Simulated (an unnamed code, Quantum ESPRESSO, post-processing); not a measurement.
# Thickness dependence of honeycomb BP, part 3 of 7

What does each added layer of honeycomb BP bring in screening, and what does it do to the gap?

Quantum ESPRESSO 7.5; plane-wave DFT, PBE, GBRV ultrasoft pseudopotentials; geometry by the unnamed code with PAW datasets.

So far. Step 3 (SCF with pw.x, 1 layer: no field): The run needed 11 iterations to bring the estimated error under 1e-09 Ry. Step 6 (Electrostatic potential, 1 layer): The slope in the vacuum is 0.100 eV/Å for an applied 0.10 V/Å, as it should be.

## 7. Bands along a path, 1 layer: no field

A bands run reads the converged density and follows the path given under K_POINTS.

File n1.f0.bands.in:

```
&control
  prefix = 'n1.f0.bands'
  outdir = './out'
  pseudo_dir = './pseudo'
  calculation = 'bands'
  tefield = .true.
  dipfield = .true.
/
&system
  ibrav = 0
  nat = 2
  ntyp = 2
  ecutwfc = 40
  ecutrho = 200
  occupations = 'smearing'
  smearing = 'fd'
  degauss = 0.004
  edir = 3
  emaxpos = 0.97
  eopreg = 0.04
  eamp = 0.0
  nbnd = 8
/
&electrons
  conv_thr = 1e-07
  mixing_beta = 0.4
  electron_maxstep = 120
  mixing_mode = 'local-TF'
/
ATOMIC_SPECIES
  P   30.9738  p_pbe_v1.5.uspp.F.UPF
  B   10.8100  b_pbe_v1.4.uspp.F.UPF
CELL_PARAMETERS angstrom
  3.21398541805985 0.00000000000000 0.00000000000000
  -1.60699270902992 2.78339301943258 0.00000000000000
  0.00000000000000 0.00000000000000 17.00000000000000
ATOMIC_POSITIONS crystal
  P   0.666666666667 0.333333333333 0.500000006271
  B   0.333333333333 0.666666666667 0.499999993729
K_POINTS crystal_b
4
  0.0000000000 0.0000000000 0.0000000000 12
  0.5000000000 0.0000000000 0.0000000000 12
  0.3333333333 0.3333333333 0.0000000000 12
  0.0000000000 0.0000000000 0.0000000000 1
```

Launch:

```
> cp -r out/n1.f0.save out/n1.f0.bands.save
> cp out/n1.f0.xml out/n1.f0.bands.xml
> OMP_NUM_THREADS=1 mpirun -n 2 pw.x -nk 2 -in n1.f0.bands.in > n1.f0.bands.out
```

The program printed:

```text
[banner, memory and clock lines left out]
Program PWSCF v.7.5 starts

          URL

     Presently no symmetry can be used with electric field

     Atomic positions and unit cell read from directory:
     ./out/n1.f0.bands.save/

     G-vector sticks info

     bravais-lattice index     =            0
     lattice parameter (alat)  =       6.0736  a.u.
     unit-cell volume          =    1026.2755 (a.u.)^3
     number of atoms/cell      =            2
     number of atomic types    =            2
     number of electrons       =         8.00
     number of Kohn-Sham states=            8
     kinetic-energy cutoff     =      40.0000  Ry
     charge density cutoff     =     200.0000  Ry
     Exchange-correlation=  SLA  PW   PBX  PBC
                           (   1   4   3   4   0   0   0)

     celldm(1)=   6.073552  celldm(2)=   0.000000  celldm(3)=   0.000000
     celldm(4)=   0.000000  celldm(5)=   0.000000  celldm(6)=   0.000000

     crystal axes: (cart. coord. in units of alat)
               a(1) = (   1.000000   0.000000   0.000000 )
               a(2) = (  -0.500000   0.866025   0.000000 )
               a(3) = (   0.000000   0.000000   5.289383 )

     reciprocal axes: (cart. coord. in units 2 pi/alat)
               b(1) = (  1.000000  0.577350 -0.000000 )
               b(2) = (  0.000000  1.154701  0.000000 )
               b(3) = (  0.000000 -0.000000  0.189058 )

     PseudoPot. # 1 for P  read from file:
     ./pseudo/p_pbe_v1.5.uspp.F.UPF
     Pseudo is Ultrasoft + core correction, Zval =  5.0
     Generated by new atomic code, or converted to UPF format
     Using radial grid of  903 points,  6 beta functions with:
                l(1) =   0
                l(2) =   0
                l(3) =   1
                l(4) =   1
                l(5) =   2
                l(6) =   2
     Q(r) pseudized with  8 coefficients,  rinner =    1.300   1.300   1.300
                                                       1.300   1.300

     PseudoPot. # 2 for B  read from file:
     ./pseudo/b_pbe_v1.4.uspp.F.UPF
     Pseudo is Ultrasoft + core correction, Zval =  3.0
     Generated by new atomic code, or converted to UPF format
     Using radial grid of  781 points,  4 beta functions with:
                l(1) =   0
                l(2) =   0
                l(3) =   1
                l(4) =   1
     Q(r) pseudized with  8 coefficients,  rinner =    1.100   1.100   1.100

     atomic species   valence    mass     pseudopotential
     P                 5.00    30.97380     P ( 1.00)
     B                 3.00    10.81000     B ( 1.00)

     No symmetry found

   Cartesian axes

     site n.     atom                  positions (alat units)
         1        P      tau(   1) = (   0.5000000   0.2886751   2.6446916  )
         2        B      tau(   2) = (  -0.0000000   0.5773503   2.6446915  )

     number of k points=    37  Fermi-Dirac smearing, width (Ry)=  0.0040
                       cart. coord. in units 2pi/alat
        k(    1) = (   0.0000000   0.0000000   0.0000000), wk =   0.0540541
        k(    2) = (   0.0416667   0.0240563   0.0000000), wk =   0.0540541
        k(    3) = (   0.0833333   0.0481125   0.0000000), wk =   0.0540541
        k(    4) = (   0.1250000   0.0721688   0.0000000), wk =   0.0540541
        k(    5) = (   0.1666667   0.0962250   0.0000000), wk =   0.0540541
        k(    6) = (   0.2083333   0.1202813   0.0000000), wk =   0.0540541
        k(    7) = (   0.2500000   0.1443376   0.0000000), wk =   0.0540541
        k(    8) = (   0.2916667   0.1683938   0.0000000), wk =   0.0540541
        k(    9) = (   0.3333333   0.1924501   0.0000000), wk =   0.0540541
        k(   10) = (   0.3750000   0.2165064   0.0000000), wk =   0.0540541
        k(   11) = (   0.4166667   0.2405626   0.0000000), wk =   0.0540541
        k(   12) = (   0.4583333   0.2646189   0.0000000), wk =   0.0540541
        k(   13) = (   0.5000000   0.2886751   0.0000000), wk =   0.0540541
        k(   14) = (   0.4861111   0.3127314   0.0000000), wk =   0.0540541
        k(   15) = (   0.4722222   0.3367877   0.0000000), wk =   0.0540541
        k(   16) = (   0.4583333   0.3608439   0.0000000), wk =   0.0540541
        k(   17) = (   0.4444444   0.3849002   0.0000000), wk =   0.0540541
        k(   18) = (   0.4305556   0.4089564   0.0000000), wk =   0.0540541
        k(   19) = (   0.4166667   0.4330127   0.0000000), wk =   0.0540541
        k(   20) = (   0.4027778   0.4570690   0.0000000), wk =   0.0540541
        k(   21) = (   0.3888889   0.4811252   0.0000000), wk =   0.0540541
        k(   22) = (   0.3750000   0.5051815   0.0000000), wk =   0.0540541
        k(   23) = (   0.3611111   0.5292377   0.0000000), wk =   0.0540541
        k(   24) = (   0.3472222   0.5532940   0.0000000), wk =   0.0540541
        k(   25) = (   0.3333333   0.5773503   0.0000000), wk =   0.0540541
        k(   26) = (   0.3055556   0.5292377   0.0000000), wk =   0.0540541
        k(   27) = (   0.2777778   0.4811252   0.0000000), wk =   0.0540541
        k(   28) = (   0.2500000   0.4330127   0.0000000), wk =   0.0540541
        k(   29) = (   0.2222222   0.3849002   0.0000000), wk =   0.0540541
        k(   30) = (   0.1944444   0.3367877   0.0000000), wk =   0.0540541
        k(   31) = (   0.1666667   0.2886751   0.0000000), wk =   0.0540541
        k(   32) = (   0.1388889   0.2405626   0.0000000), wk =   0.0540541
        k(   33) = (   0.1111111   0.1924501   0.0000000), wk =   0.0540541
        k(   34) = (   0.0833333   0.1443376   0.0000000), wk =   0.0540541
        k(   35) = (   0.0555556   0.0962250   0.0000000), wk =   0.0540541
        k(   36) = (   0.0277778   0.0481125   0.0000000), wk =   0.0540541
        k(   37) = (   0.0000000   0.0000000   0.0000000), wk =   0.0540541

     Dense  grid:    49123 G-vectors     FFT dimensions: (  27,  27, 150)

     Smooth grid:    35133 G-vectors     FFT dimensions: (  25,  25, 135)

     The potential is recalculated from file :
     ./out/n1.f0.bands.save/charge-density

     negative rho (up, down):  1.382E-04 0.000E+00

     Adding external electric field

     Computed dipole along edir(3) :
        Dipole               -0.0000 Ry au,         -0.0000 Debye
        Dipole field         -0.0000 Ry au,

        Potential amp.        0.0000 Ry
        Total length         30.8403 bohr

     Starting wfcs are    8 randomized atomic wfcs

     Band Structure Calculation
     Davidson diagonalization with overlap

     ethr =  1.25E-09,  avg # of iterations = 67.3

     End of band structure calculation

          k = 0.0000 0.0000 0.0000 (  4361 PWs)   bands (ev):

   -16.6383  -7.0929  -4.6330  -4.6330   0.7973   1.6857   1.6857   1.9483

          k = 0.0417 0.0241 0.0000 (  4343 PWs)   bands (ev):

   -16.6119  -7.0643  -4.7745  -4.6867   0.8275   1.6307   1.7957   1.9812

          k = 0.0833 0.0481 0.0000 (  4359 PWs)   bands (ev):

   -16.5330  -6.9785  -5.1674  -4.8362   0.9146   1.4976   2.0799   2.1133

          k = 0.1250 0.0722 0.0000 (  4361 PWs)   bands (ev):

   -16.4020  -6.8361  -5.7413  -5.0533   1.0291   1.3499   2.2440   2.4847

          k = 0.1667 0.0962 0.0000 (  4353 PWs)   bands (ev):

   -16.2200  -6.6380  -6.4260  -5.3063   0.9859   1.3959   2.4721   2.7209

          k = 0.2083 0.1203 0.0000 (  4361 PWs)   bands (ev):

   -15.9885  -7.1686  -6.3858  -5.5688   0.7872   1.6528   2.7391   3.0134

          k = 0.2500 0.1443 0.0000 (  4383 PWs)   bands (ev):

   -15.7101  -7.9317  -6.0818  -5.8213   0.5735   1.9954   2.1575   3.1450

          k = 0.2917 0.1684 0.0000 (  4383 PWs)   bands (ev):

   -15.3891  -8.6884  -6.0503  -5.7301   0.3747   1.3541   2.4043   3.5656

          k = 0.3333 0.1925 0.0000 (  4390 PWs)   bands (ev):

   -15.0327  -9.4162  -6.2467  -5.3379   0.2023   0.5729   2.8738   4.0523

          k = 0.3750 0.2165 0.0000 (  4396 PWs)   bands (ev):

   -14.6550 -10.0912  -6.4045  -4.9188  -0.1586   0.0632   3.3976   4.6000

          k = 0.4167 0.2406 0.0000 (  4392 PWs)   bands (ev):

   -14.2849 -10.6778  -6.5196  -4.5020  -0.8033  -0.0386   3.9637   5.2028

          k = 0.4583 0.2646 0.0000 (  4408 PWs)   bands (ev):

   -13.9839 -11.1101  -6.5896  -4.1550  -1.2891  -0.1006   4.5323   5.8460

          k = 0.5000 0.2887 0.0000 (  4428 PWs)   bands (ev):

   -13.8598 -11.2783  -6.6130  -4.0080  -1.4826  -0.1214   4.8737   5.8119

          k = 0.4861 0.3127 0.0000 (  4416 PWs)   bands (ev):

   -13.8526 -11.2721  -6.6645  -3.9985  -1.4834  -0.0523   4.8804   5.8214

          k = 0.4722 0.3368 0.0000 (  4416 PWs)   bands (ev):

   -13.8311 -11.2538  -6.8121  -3.9700  -1.4864   0.1480   4.9001   5.8500

          k = 0.4583 0.3608 0.0000 (  4392 PWs)   bands (ev):

   -13.7958 -11.2239  -7.0377  -3.9226  -1.4931   0.4615   4.9319   5.7735

          k = 0.4444 0.3849 0.0000 (  4386 PWs)   bands (ev):

   -13.7472 -11.1833  -7.3190  -3.8566  -1.5059   0.8658   4.9745   5.3757

          k = 0.4306 0.4090 0.0000 (  4386 PWs)   bands (ev):

   -13.6866 -11.1334  -7.6339  -3.7724  -1.5282   1.3387   4.9690   5.0255

          k = 0.4167 0.4330 0.0000 (  4410 PWs)   bands (ev):

   -13.6156 -11.0766  -7.9628  -3.6708  -1.5641   1.8597   4.5844   5.0819

          k = 0.4028 0.4571 0.0000 (  4414 PWs)   bands (ev):

   -13.5367 -11.0164  -8.2877  -3.5528  -1.6178   2.4093   4.2403   5.1404

          k = 0.3889 0.4811 0.0000 (  4418 PWs)   bands (ev):

   -13.4534 -10.9580  -8.5913  -3.4207  -1.6927   2.9648   3.9489   5.1983

          k = 0.3750 0.5052 0.0000 (  4422 PWs)   bands (ev):

   -13.3712 -10.9086  -8.8547  -3.2787  -1.7893   3.4931   3.7186   5.2577

          k = 0.3611 0.5292 0.0000 (  4422 PWs)   bands (ev):

   -13.2977 -10.8763  -9.0580  -3.1359  -1.9009   3.5544   3.9384   5.3307

          k = 0.3472 0.5533 0.0000 (  4416 PWs)   bands (ev):

   -13.2437 -10.8646  -9.1836  -3.0142  -2.0062   3.4577   4.2224   5.4256

          k = 0.3333 0.5774 0.0000 (  4398 PWs)   bands (ev):

   -13.2226 -10.8652  -9.2245  -2.9599  -2.0559   3.4264   4.3089   5.4814

          k = 0.3056 0.5292 0.0000 (  4414 PWs)   bands (ev):

   -13.3274 -10.8116  -9.0901  -3.1934  -1.8293   3.5392   4.0935   5.2396

          k = 0.2778 0.4811 0.0000 (  4412 PWs)   bands (ev):

   -13.6367 -10.5729  -8.7682  -3.6824  -1.3287   3.6585   3.8361   4.7411

          k = 0.2500 0.4330 0.0000 (  4404 PWs)   bands (ev):

   -14.0685 -10.1522  -8.3396  -4.2330  -0.7074   3.1626   4.1546   4.2277

          k = 0.2222 0.3849 0.0000 (  4408 PWs)   bands (ev):

   -14.5371  -9.6023  -7.8452  -4.7793  -0.0037   2.6762   3.5407   4.3346

          k = 0.1944 0.3368 0.0000 (  4386 PWs)   bands (ev):

   -14.9930  -8.9617  -7.3101  -5.2915   0.7672   2.2366   2.9535   3.8762

          k = 0.1667 0.2887 0.0000 (  4362 PWs)   bands (ev):

   -15.4107  -8.2555  -6.7570  -5.7531   1.5925   1.8650   2.4290   3.4725

          k = 0.1389 0.2406 0.0000 (  4364 PWs)   bands (ev):

   -15.7764  -7.5050  -6.2108  -6.1540   1.5707   1.9906   2.4551   3.0391

          k = 0.1111 0.1925 0.0000 (  4348 PWs)   bands (ev):

   -16.0823  -6.7353  -6.4880  -5.7008   1.3403   1.6715   2.6463   2.7712

          k = 0.0833 0.1443 0.0000 (  4372 PWs)   bands (ev):

   -16.3238  -6.7510  -5.9834  -5.2596   1.1331   1.5216   2.3424   2.4545

          k = 0.0556 0.0962 0.0000 (  4357 PWs)   bands (ev):

   -16.4980  -6.9404  -5.3111  -4.9195   0.9543   1.5289   2.1238   2.1295

          k = 0.0278 0.0481 0.0000 (  4337 PWs)   bands (ev):

   -16.6031  -7.0547  -4.8190  -4.7057   0.8375   1.6218   1.8226   1.9922

          k = 0.0000 0.0000 0.0000 (  4361 PWs)   bands (ev):

   -16.6383  -7.0929  -4.6330  -4.6330   0.7973   1.6857   1.6857   1.9483

     XML data file, pseudopotentials, collected wavefunctions

```

Numbers from this step:

* dipole along the normal: 0 e·Å
* valence top, on the run's zero: -2.960 eV
* conduction bottom, on the run's zero: -2.056 eV

Band numbers count within the set of bands kept for display. Electronic bands along the path, in eV, zero at the highest filled level of the SCF mesh; v1 is the highest filled band, c1 the lowest empty one:

```csv
point,v3,v2,v1,c1,c2,c3,c4
Γ,-4.13,-1.67,-1.67,3.76,4.65,4.65,4.91
halfway,-4.97,-3.12,-2.86,3.53,4.96,5.12,6.11
M,-8.32,-3.65,-1.05,1.48,2.84,7.83,8.77
halfway,-8.12,-5.00,-0.71,1.40,4.82,7.54,8.04
K,-7.91,-6.26,0.00,0.90,6.39,7.27,8.44
halfway,-5.30,-3.80,-2.79,4.55,4.82,5.39,6.43
Γ,-4.13,-1.67,-1.67,3.76,4.65,4.65,4.91
```

The electronic bands as a text plot (rows in eV, shown from -8.0 to 4.9 only):

```
    4.6 |++++    +                 +                +++++++++++++
    4.1 |   +++++   ++            +                     ++++++
    3.6 |+++     +++++++        ++                ++          +++
    3.0 |             ++++++++++                ++
    2.5 |                                     ++
    2.0 |                ++
    1.4 |                  ++++++++++++     ++
    0.9 |                              +++++
    0.3 |
   -0.2 |                            *******
   -0.7 |                       *****       **
   -1.3 |                *******              **
   -1.8 |****           *                       **          *****
   -2.4 |   ******    **                          **      ****
   -2.9 |    **   ****                              **  ****
   -3.4 |      ***    ********                        ****
   -4.0 |******  *            ***                   **  *********
   -4.5 |                        **               **  **
   -5.0 |         **               *            **  **
   -5.6 |           **              **      ****
   -6.1 |                             ******      **
   -6.7 |             **                        **
   -7.2 |               *                     **
   -7.7 |                **          *********
         Γ                   M           K                      Γ
```

Along this path the valence top lies at K and the conduction bottom at K.

## 8. Polarisability from the dipole between 0 and 0.1 V/A, 1 layer

This step gave:

- change of slope in the vacuum: 0.10000 eV/Å
- polarisability a cell: 1.895 Å³
- sheet polarisability 4πα/A: 2.662 Å

Change of the potential energy, second field less first against z:

```csv
z (Å),"change of the potential energy, second field less first (eV)"
0,-0.358
1,-0.616
2,-0.516
3,-0.416
4,-0.316
5,-0.217
6,-0.118
7,-0.0350
8,-0.00371
9,0.00371
10,0.0356
11,0.120
12,0.218
13,0.318
14,0.417
15,0.517
16,0.617
```

(Part 3 of 7 ends here.)

[Logs are printed without paths, hosts, clocks, repeated set-up lines and the standing remarks that a program may print on its own settings, such as how far it seeks lower states.]

[Hosts, paths, dates, database ids (printed as entryN), source tags and the programs' standing remarks are cut or masked in the printed files.]

[Maps of the electrostatic potential energy from the unnamed code leave out the sawtooth potential of an applied field or a dipole correction, so their vacuum need not be flat; planar profiles and work functions include it.]
